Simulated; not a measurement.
# Offsets and T(E) for LiH/LiF, part 3 of 5

Aim: the band alignment of LiH/LiF and what a thin layer of the second crystal passes. The lead is LiH rock salt(001) and the layer set into it LiF rock salt(001), on a common net of side 2.878 Å (+1.5 % and +0.0 % against typed lattice constants near PBE's). Layer spacings come from each crystal relaxed along the normal on that net, and the joins take the mean spacing. The first steps treat the bulk crystals alone. r2SCAN has lattice constants of its own, so the true strain differs.

r2SCAN DFT, plane waves, PAW files (the session's first sound run).

So far. Step 5 (The bulk crystal and its band edges, strain 0.015 …): The searched edges give 3.44 eV, as on the mesh. Step 6 (Transmission through the layer, stack LiH 9 / LiF 2 …): At the listed wavevectors the lead's channels close after +0.12 eV and open again at +3.63 eV (grid energies). Its valence band reaches above the zero since the cell's top filled level lies under the lead's edge, as confinement in a finite cell can make it.

The structure was built from a prototype and need not be the compound's stable phase.

### Step 7. Transmission through the layer, stack LiH 9 / LiF 4, barrier thickness 7.89 Å

Level of this step: r2SCAN DFT, plane waves, PAW files; ballistic transmission by layer matching, the first crystal as both leads.

System of this step: LiH (9) / LiF (4). The cell holds 26 atoms: 9 H, 13 Li and 4 F. Cell: a = 2.878 Å, b = 2.878 Å, c = 25.894 Å, α = 86.8°, β = 86.8°, γ = 90.0°. Regions: 0: LiH, 18 atoms (9 H and 9 Li); 1: LiF, 8 atoms (4 F and 4 Li). The structure's axis is c.

A thicker layer on the same net, with the same lead.

Input file input.yaml:

```yaml
crystal:
  lattice:
    - [2.878, 0.0, 0.0]
    - [0.0, 2.878, 0.0]
    - [1.439, 1.439, 25.8139207025]
  atoms:
    - { symbol: H, position: [0.0, 0.0, 0.0] }
    - { symbol: Li, position: [0.5, 0.5, 0.0] }
    - { symbol: H, position: [0.4613993182, 0.4613993182, 0.0772013636] }
    - { symbol: Li, position: [-0.0386006818, -0.0386006818, 0.0772013636] }
    - { symbol: H, position: [-0.0772013636, -0.0772013636, 0.1544027273] }
    - { symbol: Li, position: [0.4227986364, 0.4227986364, 0.1544027273] }
    - { symbol: H, position: [0.3841979546, 0.3841979546, 0.2316040909] }
    - { symbol: Li, position: [-0.1158020454, -0.1158020454, 0.2316040909] }
    - { symbol: H, position: [-0.1544027273, -0.1544027273, 0.3088054545] }
    - { symbol: Li, position: [0.3455972727, 0.3455972727, 0.3088054545] }
    - { symbol: H, position: [0.3069965909, 0.3069965909, 0.3860068181] }
    - { symbol: Li, position: [-0.1930034091, -0.1930034091, 0.3860068181] }
    - { symbol: H, position: [-0.2316040909, -0.2316040909, 0.4632081818] }
    - { symbol: Li, position: [0.2683959091, 0.2683959091, 0.4632081818] }
    - { symbol: H, position: [0.2297952273, 0.2297952273, 0.5404095454] }
    - { symbol: Li, position: [-0.2702047727, -0.2702047727, 0.5404095454] }
    - { symbol: H, position: [-0.3088054545, -0.3088054545, 0.617610909] }
    - { symbol: Li, position: [0.1911945455, 0.1911945455, 0.617610909] }
    - { symbol: F, position: [0.1528199716, 0.1528199716, 0.6943600568] }
    - { symbol: Li, position: [-0.3471800284, -0.3471800284, 0.6943600568] }
    - { symbol: F, position: [-0.3853284943, -0.3853284943, 0.7706569886] }
    - { symbol: Li, position: [0.1146715057, 0.1146715057, 0.7706569886] }
    - { symbol: F, position: [0.0765230398, 0.0765230398, 0.8469539204] }
    - { symbol: Li, position: [-0.4234769602, -0.4234769602, 0.8469539204] }
    - { symbol: F, position: [-0.4616254261, -0.4616254261, 0.9232508523] }
    - { symbol: Li, position: [0.0383745739, 0.0383745739, 0.9232508523] }
kpoints:
  mp_grid: { grid: [8, 8, 1] }
scf:
  occupations: { method: fixed }
  max_iter: 120
hamiltonian:
  xc: r2scan
output:
  eigenvalues: true
  transmission:
    leads: [[8, 10]]
    kpoints: [[0.0, 0.0], [0.5, 0.5]]
    e_range: [-1.5, 5.4]
    de: 0.09
  write_potential: true
  write_density: true
  volumetric_format: npy
  elf: true
```

On the command line:

```bash
dft run input.yaml --threads 4 --pin off --max-ram 10240MiB --backend cpu --events-out ev --progress --plain --runs-dir out
```

Numbers of over 12 decimals in the logs are rounded to 6 here.

The log of the run:

```text
[...]
Crystal: 26 atoms, lattice volume = 213.814 Å³
Basis set: ecut = 500 eV, 5475 PW (Γ), exchange–correlation on 96×96×768 points (64 copies of the dense FFT grid, shifted against one another)
Bands: 64, of which v1, the nominal top of the filled ones, is band 38 counted from 1 (37 counted from 0)
Symmetry: 4 space group operations
k-points: 21 of 64
[...]
SCF iter   1: F=—  HF=-6070.836958 eV  |F-HF|=—  |Δ(HF+E_count)|=         —  Δρ=5.18e-3  dr2=5.46e-2  dr2_τ=1.47e-1  ethr=1.77e-3  ⟨swp⟩=4.5  Hψ=4792  notcnv=0  defer=478
[...]
SCF iter   7: F=-6071.339990 eV  HF=-6071.339990 eV  |F-HF|=3.86e-8  |Δ(HF+E_count)|=   2.69e-7  Δρ=8.11e-6  dr2=9.69e-8  dr2_τ=6.14e-9  ethr=1.32e-10  ⟨swp⟩=17.8  Hψ=9187  notcnv=0
SCF 1 converged in 7 iterations: F = -6071.339990 eV  dr2 = 9.69e-8
[...]
transmission: 11 of 70 steps passed
transmission: 19 of 70 steps passed
[...]
transmission: 70 of 70 steps passed
SCF converged after 7 iterations
Free energy (F): -6071.339990 eV
[...]
Internal energy: -6071.339990 eV  (E = F + TS)
E sigma→0 (E₀):  -6071.339990 eV
Fermi energy:    1.481022 eV
[...]
--- Band table (eV; the first three rows and the last of 21) ---
  k-point 0: bands = [... 34 lower, -1.2541, -0.3986, 0.5114, 1.3095, 5.7271, 6.6341, 7.9491, 8.2267, ... 22 higher]
  k-point 1: bands = [... 34 lower, -1.1438, -0.3192, 0.5331, 1.2598, 5.9943, 6.8372, 7.9975, 8.4027, ... 22 higher]
  k-point 2: bands = [... 34 lower, -0.8810, -0.1984, 0.4554, 0.9504, 6.7590, 7.2683, 7.8296, 8.3060, ... 22 higher]
  k-point 20: bands = [... 34 lower, 1.4290, 1.4320, 1.4804, 1.4810, 5.2050, 5.2050, 5.5022, 5.5022, ... 22 higher]
--- Transmission ---
  basis      : 89 plane waves across, 35 finite elements along
  points     : 2, as listed
[...]
channels       : 0.000000e0 a spin
[...]
slowest decay  : 0.1916 /Å at (0.0000, 0.0000)
  junction   : crystal 0 to crystal 0, 8.27 to 32.09 Å
    transmission   : 0.000000e0 a spin
[...]
```

Elapsed: 13 s, on 4 threads of Intel Xeon Platinum 8259CL at 2.50GHz (Skylake/Cascade Lake), shared host; peak memory 1.3 GiB.

This step gave:

- free energy: -6071.3400 eV
- Fermi energy: 1.481 eV
- gap on the k-mesh: 3.724 eV

One spin. Table of transmission, mean over the listed wavevectors by energy, zero at the highest filled level on the SCF mesh:

| energy (eV) | transmission, mean over the listed wavevectors |
| --- | --- |
| -1.5000 | 2.5e-6 |
| -1.2300 | 1.5e-6 |
| -0.9600 | 9.5e-7 |
| -0.7800 | 7.1e-7 |
| -0.5100 | 4.5e-7 |
| -0.2400 | 2.7e-7 |
| 0.0300 | 1.0e-7 |
| 0.2100 | 0 |
| 0.4800 | 0 |
| 0.7500 | 0 |
| 1.0200 | 0 |
| 1.2900 | 0 |
| 1.4700 | 0 |
| 1.7400 | 0 |
| 2.0100 | 0 |
| 2.2800 | 0 |
| 2.4600 | 0 |
| 2.7300 | 0 |
| 3.0000 | 0 |
| 3.2700 | 0 |
| 3.5400 | 0 |
| 3.7200 | 2.9e-9 |
| 3.9900 | 1.2e-5 |
| 4.2600 | 6.5e-5 |
| 4.5300 | 1.5e-4 |
| 4.7100 | 2.4e-4 |
| 4.9800 | 4.8e-4 |
| 5.2500 | 9.9e-4 |

ELF in the ca plane at fractional y = 0.038, with atoms of H and F and Li within 0.2 Å of it. It is the smooth field of the valence electrons, not physical close to the nuclei.

Ten even steps from '0' (0.23 × 1e-1) to '9' (9.97 × 1e-1), each cell a mean:
```
99813971399998116402899961000015886301232111
99600210389997103202899961000016998400000035
65200000158873000001589840000015887300000036
11001221012221124321133311344311333113442113
32001221000000146641000002788620000038997200
97300000024431135531000003799730000059999401
99710210279984000111243211578620000049999402
99813970399997101001699830112111221026897200
```
Columns run along c (16.0 Å, from fractional 0.00 to 0.62 of the cell), rows up along a (2.9 Å). Atoms in or near the plane, at fractional coordinates: H at (0.00, 0.00).

Valence density in the ca plane at fractional y = 0.038, with atoms of H and F and Li within 0.2 Å of it. It is the smooth field of the valence electrons, not physical close to the nuclei.

Values in e/Å³, 5 rows by 16 columns, each cell a mean:
```
0.4 0.7 1.4 0.3 0.4 0.4 0.7 0.2 0.3 0.1 0.1 0.1 0.1 0.1 0.1 0.1
0.1 0.1 0.1 0.1 0.2 0.1 0.1 0.1 0.2 0.1 0.1 0.1 0.1 0.1 0.1 0.1
0.1 0.1 0.1 0.1 0.1 0.1 0.1 0.1 0.1 0.1 0.1 0.1 0.1 0.1 0.1 0.1
0.2 0.1 0.1 0.1 0.1 0.1 0.1 0.1 0.1 0.1 0.2 0.1 0.1 0.2 0.3 0.2
0.6 0.7 1.2 0.2 0.3 0.1 0.2 0.1 0.1 0.1 0.1 0.1 0.1 0.1 0.2 0.1
```
Columns run along c (16.0 Å, from fractional 0.00 to 0.62 of the cell), rows up along a (2.9 Å). Atoms in or near the plane, at fractional coordinates: H at (0.00, 0.00).

Electrostatic potential energy in the ca plane at fractional y = 0.038, with atoms of H and F and Li within 0.2 Å of it. With pseudopotentials it is smooth inside the atoms' cores, unlike the true potential.

Ten even steps from '0' (-15 eV) to '9' (5 eV), each cell a mean:
```
27971004895189830069998999756899999999899998
99985227998799851269998998745899999998889999
99998889999999986789999999867899999998889999
99999999999999999999998999989999889999999999
99999999999999999999988899999998767899999987
99998889999999999999988899999998636899899972
69985247999999987899998999999998757899999971
06971004897699852479999999888999888999999985
```
Columns run along c (16.0 Å, from fractional 0.00 to 0.62 of the cell; values clipped at the 3rd and 97th percentile), rows up along a (2.9 Å). Atoms in or near the plane, at fractional coordinates: H at (0.00, 0.00).

At the listed wavevectors the lead's channels close after +0.12 eV and open again at +3.63 eV (grid energies). At +3.83 eV, 0.2 eV over the upper of these grid energies, the mean transmission is 5.7e-9, and at -0.08 eV it is 4.7e-7. In the worse lead the potential repeats within 1.2 meV, which the program lets pass.

### Step 8. Transmission through the layer, stack LiH 9 / LiF 6, barrier thickness 11.83 Å

System of this step: LiH (9) / LiF (6). The cell holds 30 atoms: 9 H, 15 Li and 6 F. Its edges and angles: a = 2.878 Å, b = 2.878 Å, c = 29.822 Å, α = 87.2°, β = 87.2°, γ = 90.0°. Regions: 0: LiH, 18 atoms (9 H and 9 Li); 1: LiF, 12 atoms (6 F and 6 Li). The structure's axis is c.

A thicker layer on the same net, with the same lead.

Input file input.yaml:

```yaml
crystal:
  lattice:
    - [2.878, 0.0, 0.0]
    - [0.0, 2.878, 0.0]
    - [1.439, 1.439, 29.7529665989]
  atoms:
    - { symbol: H, position: [0.0, 0.0, 0.0] }
    - { symbol: Li, position: [0.5, 0.5, 0.0] }
    - { symbol: H, position: [0.4665097282, 0.4665097282, 0.0669805437] }
    - { symbol: Li, position: [-0.0334902718, -0.0334902718, 0.0669805437] }
    - { symbol: H, position: [-0.0669805437, -0.0669805437, 0.1339610874] }
    - { symbol: Li, position: [0.4330194563, 0.4330194563, 0.1339610874] }
    - { symbol: H, position: [0.3995291845, 0.3995291845, 0.200941631] }
    - { symbol: Li, position: [-0.1004708155, -0.1004708155, 0.200941631] }
    - { symbol: H, position: [-0.1339610874, -0.1339610874, 0.2679221747] }
    - { symbol: Li, position: [0.3660389126, 0.3660389126, 0.2679221747] }
    - { symbol: H, position: [0.3325486408, 0.3325486408, 0.3349027184] }
    - { symbol: Li, position: [-0.1674513592, -0.1674513592, 0.3349027184] }
    - { symbol: H, position: [-0.200941631, -0.200941631, 0.4018832621] }
    - { symbol: Li, position: [0.299058369, 0.299058369, 0.4018832621] }
    - { symbol: H, position: [0.2655680971, 0.2655680971, 0.4688638058] }
    - { symbol: Li, position: [-0.2344319029, -0.2344319029, 0.4688638058] }
    - { symbol: H, position: [-0.2679221747, -0.2679221747, 0.5358443494] }
    - { symbol: Li, position: [0.2320778253, 0.2320778253, 0.5358443494] }
    - { symbol: F, position: [0.1987837266, 0.1987837266, 0.6024325468] }
    - { symbol: Li, position: [-0.3012162734, -0.3012162734, 0.6024325468] }
    - { symbol: F, position: [-0.334314199, -0.334314199, 0.668628398] }
    - { symbol: Li, position: [0.165685801, 0.165685801, 0.668628398] }
    - { symbol: F, position: [0.1325878754, 0.1325878754, 0.7348242491] }
    - { symbol: Li, position: [-0.3674121246, -0.3674121246, 0.7348242491] }
    - { symbol: F, position: [-0.4005100501, -0.4005100501, 0.8010201003] }
    - { symbol: Li, position: [0.0994899499, 0.0994899499, 0.8010201003] }
    - { symbol: F, position: [0.0663920243, 0.0663920243, 0.8672159514] }
    - { symbol: Li, position: [-0.4336079757, -0.4336079757, 0.8672159514] }
    - { symbol: F, position: [-0.4667059013, -0.4667059013, 0.9334118026] }
    - { symbol: Li, position: [0.0332940987, 0.0332940987, 0.9334118026] }
kpoints:
  mp_grid: { grid: [8, 8, 1] }
scf:
  occupations: { method: fixed }
  max_iter: 120
hamiltonian:
  xc: r2scan
output:
  eigenvalues: true
  transmission:
    leads: [[8, 10]]
    kpoints: [[0.0, 0.0], [0.5, 0.5]]
    e_range: [-1.5, 5.4]
    de: 0.09
  write_potential: true
  write_density: true
  volumetric_format: npy
```

The log of the run:

```text
[...]
Crystal: 30 atoms, lattice volume = 246.440 Å³
Basis set: ecut = 500 eV, 6305 PW (Γ), exchange–correlation on 96×96×900 points (64 copies of the dense FFT grid, shifted against one another)
Bands: 78, of which v1, the nominal top of the filled ones, is band 48 counted from 1 (47 counted from 0)
Symmetry: 4 space group operations
k-points: 21 of 64
[...]
k-point 20: bands = [... 44 lower, 1.8019, 1.8050, 1.8533, 1.8539, 5.5779, 5.5779, 5.8752, 5.8752, ... 26 higher]
--- Transmission ---
  basis      : 89 plane waves across, 41 finite elements along
  points     : 2, as listed
[...]
channels       : 0.000000e0 a spin
[...]
slowest decay  : 0.1916 /Å at (0.0000, 0.0000)
  junction   : crystal 0 to crystal 0, 8.27 to 36.03 Å
    transmission   : 0.000000e0 a spin
[...]
[key lines of the parts left out:]
SCF converged after 8 iterations
Free energy (F): -8107.992444 eV
Fermi energy:    1.853943 eV
```

Wall time 18 s (4 threads); peak memory 1.6 GiB.

One spin. Transmission, mean over the listed wavevectors against energy, zero at the highest filled level on the SCF mesh:

| energy (eV) | transmission, mean over the listed wavevectors |
| --- | --- |
| -1.5000 | 8.3e-10 |
| -1.2300 | 3.5e-10 |
| -0.9600 | 1.6e-10 |
| -0.7800 | 1.1e-10 |
| -0.5100 | 6.3e-11 |
| -0.2400 | 3.9e-11 |
| 0.0300 | 1.6e-11 |
| 0.2100 | 0 |
| 0.4800 | 0 |
| 0.7500 | 0 |
| 1.0200 | 0 |
| 1.2900 | 0 |
| 1.4700 | 0 |
| 1.7400 | 0 |
| 2.0100 | 0 |
| 2.2800 | 0 |
| 2.4600 | 0 |
| 2.7300 | 0 |
| 3.0000 | 0 |
| 3.2700 | 0 |
| 3.5400 | 0 |
| 3.7200 | 1.9e-13 |
| 3.9900 | 5.8e-8 |
| 4.2600 | 4.3e-7 |
| 4.5300 | 1.4e-6 |
| 4.7100 | 2.9e-6 |
| 4.9800 | 8.9e-6 |
| 5.2500 | 2.9e-5 |

At the listed wavevectors the lead's channels close after +0.12 eV and open again at +3.63 eV (grid energies). At +3.83 eV, 0.2 eV over the upper of these grid energies, the mean transmission is 3.6e-13, and at -0.08 eV it is 1.2e-10. In the worse lead the potential repeats within 1.2 meV, which the program lets pass.

### Step 9. Transmission through the layer, stack LiH 9 / LiF 8, barrier thickness 15.77 Å

System of this step: LiH (9) / LiF (8). The cell holds 34 atoms: 9 H, 17 Li and 8 F. Its edges and angles: a = 2.878 Å, b = 2.878 Å, c = 33.753 Å, α = 87.6°, β = 87.6°, γ = 90.0°. Regions: 0: LiH, 18 atoms (9 H and 9 Li); 1: LiF, 16 atoms (8 F and 8 Li). The structure's axis is c.

A thicker layer on the same net, with the same lead.

Input file input.yaml:

```yaml
crystal:
  lattice:
    - [2.878, 0.0, 0.0]
    - [0.0, 2.878, 0.0]
    - [1.439, 1.439, 33.6920124953]
  atoms:
    - { symbol: H, position: [0.0, 0.0, 0.0] }
    - { symbol: Li, position: [0.5, 0.5, 0.0] }
    - { symbol: H, position: [0.4704251879, 0.4704251879, 0.0591496242] }
    - { symbol: Li, position: [-0.0295748121, -0.0295748121, 0.0591496242] }
    - { symbol: H, position: [-0.0591496242, -0.0591496242, 0.1182992485] }
    - { symbol: Li, position: [0.4408503758, 0.4408503758, 0.1182992485] }
    - { symbol: H, position: [0.4112755636, 0.4112755636, 0.1774488727] }
    - { symbol: Li, position: [-0.0887244364, -0.0887244364, 0.1774488727] }
    - { symbol: H, position: [-0.1182992485, -0.1182992485, 0.2365984969] }
    - { symbol: Li, position: [0.3817007515, 0.3817007515, 0.2365984969] }
    - { symbol: H, position: [0.3521259394, 0.3521259394, 0.2957481212] }
    - { symbol: Li, position: [-0.1478740606, -0.1478740606, 0.2957481212] }
    - { symbol: H, position: [-0.1774488727, -0.1774488727, 0.3548977454] }
    - { symbol: Li, position: [0.3225511273, 0.3225511273, 0.3548977454] }
    - { symbol: H, position: [0.2929763152, 0.2929763152, 0.4140473697] }
    - { symbol: Li, position: [-0.2070236848, -0.2070236848, 0.4140473697] }
    - { symbol: H, position: [-0.2365984969, -0.2365984969, 0.4731969939] }
    - { symbol: Li, position: [0.2634015031, 0.2634015031, 0.4731969939] }
    - { symbol: F, position: [0.2339999288, 0.2339999288, 0.5320001424] }
    - { symbol: Li, position: [-0.2660000712, -0.2660000712, 0.5320001424] }
    - { symbol: F, position: [-0.2952284076, -0.2952284076, 0.5904568151] }
    - { symbol: Li, position: [0.2047715924, 0.2047715924, 0.5904568151] }
    - { symbol: F, position: [0.1755432561, 0.1755432561, 0.6489134878] }
    - { symbol: Li, position: [-0.3244567439, -0.3244567439, 0.6489134878] }
    - { symbol: F, position: [-0.3536850803, -0.3536850803, 0.7073701606] }
    - { symbol: Li, position: [0.1463149197, 0.1463149197, 0.7073701606] }
    - { symbol: F, position: [0.1170865833, 0.1170865833, 0.7658268333] }
    - { symbol: Li, position: [-0.3829134167, -0.3829134167, 0.7658268333] }
    - { symbol: F, position: [-0.412141753, -0.412141753, 0.824283506] }
    - { symbol: Li, position: [0.087858247, 0.087858247, 0.824283506] }
    - { symbol: F, position: [0.0586299106, 0.0586299106, 0.8827401788] }
    - { symbol: Li, position: [-0.4413700894, -0.4413700894, 0.8827401788] }
    - { symbol: F, position: [-0.4705984258, -0.4705984258, 0.9411968515] }
    - { symbol: Li, position: [0.0294015742, 0.0294015742, 0.9411968515] }
kpoints:
  mp_grid: { grid: [8, 8, 1] }
scf:
  occupations: { method: fixed }
  max_iter: 120
hamiltonian:
  xc: r2scan
output:
  eigenvalues: true
  dos: { projected: true, e_range: [-5, 7], de: 0.05 }
  transmission:
    leads: [[8, 10]]
    kpoints: [[0.0, 0.0], [0.5, 0.5]]
    e_range: [-1.5, 5.4]
    de: 0.09
  write_potential: true
  write_density: true
  volumetric_format: npy
checkpoint:
  write: b8.run
  compress: false
  write_wavefunctions: false
```

The log of the run:

```text
[...]
Crystal: 34 atoms, lattice volume = 279.067 Å³
Basis set: ecut = 500 eV, 7175 PW (Γ), exchange–correlation on 96×96×1000 points (64 copies of the dense FFT grid, shifted against one another)
Bands: 92, of which v1, the nominal top of the filled ones, is band 58 counted from 1 (57 counted from 0)
Symmetry: 4 space group operations
k-points: 21 of 64
[...]
k-point 20: bands = [... 54 lower, 2.0877, 2.0907, 2.1390, 2.1396, 5.8636, 5.8636, 6.1609, 6.1609, ... 30 higher]
--- Transmission ---
  basis      : 89 plane waves across, 46 finite elements along
  points     : 2, as listed
[...]
channels       : 0.000000e0 a spin
[...]
slowest decay  : 0.1916 /Å at (0.0000, 0.0000)
  junction   : crystal 0 to crystal 0, 8.27 to 39.97 Å
    transmission   : 0.000000e0 a spin
[...]
[key lines of the parts left out:]
SCF converged after 8 iterations
Free energy (F): -10144.644879 eV
Fermi energy:    2.139646 eV
```

Run time: 25 s. Hardware: 4 threads; peak memory 1.8 GiB; 97 s of CPU time.

One spin. The transmission, mean over the listed wavevectors by energy, zero at the highest filled level on the SCF mesh:

| energy (eV) | transmission, mean over the listed wavevectors |
| --- | --- |
| -1.5000 | 2.2e-13 |
| -1.2300 | 5.8e-14 |
| -0.9600 | 2.0e-14 |
| -0.7800 | 1.2e-14 |
| -0.5100 | 7.2e-15 |
| -0.2400 | 5.2e-15 |
| 0.0300 | 2.7e-15 |
| 0.2100 | 0 |
| 0.4800 | 0 |
| 0.7500 | 0 |
| 1.0200 | 0 |
| 1.2900 | 0 |
| 1.4700 | 0 |
| 1.7400 | 0 |
| 2.0100 | 0 |
| 2.2800 | 0 |
| 2.4600 | 0 |
| 2.7300 | 0 |
| 3.0000 | 0 |
| 3.2700 | 0 |
| 3.5400 | 0 |
| 3.7200 | 1.3e-17 |
| 3.9900 | 2.7e-10 |
| 4.2600 | 2.8e-9 |
| 4.5300 | 1.3e-8 |
| 4.7100 | 3.5e-8 |
| 4.9800 | 1.6e-7 |
| 5.2500 | 8.7e-7 |

At the listed wavevectors the lead's channels close after +0.12 eV and open again at +3.63 eV (grid energies). At +3.83 eV, 0.2 eV over the upper of these grid energies, the mean transmission is 2.2e-17, and at -0.08 eV it is 3.6e-14. In the worse lead the potential repeats within 1.2 meV, which the program lets pass.

### Step 10. The series together

Times are for 4 threads of Intel Xeon Platinum 8259CL at 2.50GHz (Skylake/Cascade Lake), shared host. The series side by side:

| no. | barrier thickness (Å) | potential step in the lower lead (meV) | time | memory (GiB) |
| --- | --- | --- | --- | --- |
| 1 | 3.95 | 1.2 | 9.5 s | 1.0 |
| 2 | 7.89 | 1.2 | 13 s | 1.3 |
| 3 | 11.83 | 1.2 | 18 s | 1.6 |
| 4 | 15.77 | 1.2 | 25 s | 1.8 |

The runs together. The transmission, mean over the listed wavevectors by energy, zero at the highest filled level on the SCF mesh:

| energy (eV) | 3.95 | 7.89 | 11.83 | 15.77 |
| --- | --- | --- | --- | --- |
| -1.50 | 0.00446 | 2.5e-6 | 8.3e-10 | 2.2e-13 |
| -1.23 | 0.00361 | 1.5e-6 | 3.5e-10 | 5.8e-14 |
| -0.96 | 0.00288 | 9.5e-7 | 1.6e-10 | 2.0e-14 |
| -0.69 | 0.00222 | 6.1e-7 | 8.9e-11 | 9.7e-15 |
| -0.42 | 0.00159 | 3.9e-7 | 5.4e-11 | 6.4e-15 |
| -0.15 | 0.00211 | 6.1e-7 | 1.6e-10 | 4.8e-14 |
| 0.03 | 4.4e-4 | 1.0e-7 | 1.6e-11 | 2.7e-15 |
| 0.12 | 1.8e-4 | 4.2e-8 | 7.1e-12 | 1.3e-15 |
| 0.39 | 0 | 0 | 0 | 0 |
| 0.66 | 0 | 0 | 0 | 0 |
| 0.93 | 0 | 0 | 0 | 0 |
| 1.20 | 0 | 0 | 0 | 0 |
| 1.47 | 0 | 0 | 0 | 0 |
| 1.74 | 0 | 0 | 0 | 0 |
| 2.10 | 0 | 0 | 0 | 0 |
| 2.37 | 0 | 0 | 0 | 0 |
| 2.64 | 0 | 0 | 0 | 0 |
| 2.91 | 0 | 0 | 0 | 0 |
| 3.18 | 0 | 0 | 0 | 0 |
| 3.45 | 0 | 0 | 0 | 0 |
| 3.72 | 4.0e-5 | 2.9e-9 | 1.9e-13 | 1.3e-17 |
| 3.99 | 0.00276 | 1.2e-5 | 5.8e-8 | 2.7e-10 |
| 4.26 | 0.0100 | 6.5e-5 | 4.3e-7 | 2.8e-9 |
| 4.53 | 0.0160 | 1.5e-4 | 1.4e-6 | 1.3e-8 |
| 4.80 | 0.0219 | 3.1e-4 | 4.2e-6 | 5.8e-8 |
| 5.07 | 0.0283 | 6.1e-4 | 1.3e-5 | 2.8e-7 |
| 5.34 | 0.0359 | 0.00127 | 4.5e-5 | 1.6e-6 |

(Continued in part 4 of 5.)

[Logs are printed without paths, hosts, clocks, repeated set-up lines and the standing remarks that a program may print on its own settings, such as how far it seeks lower states.]

[Hosts, paths, dates, database ids (printed as entryN), source tags and the programs' standing remarks are cut or masked in the printed files.]
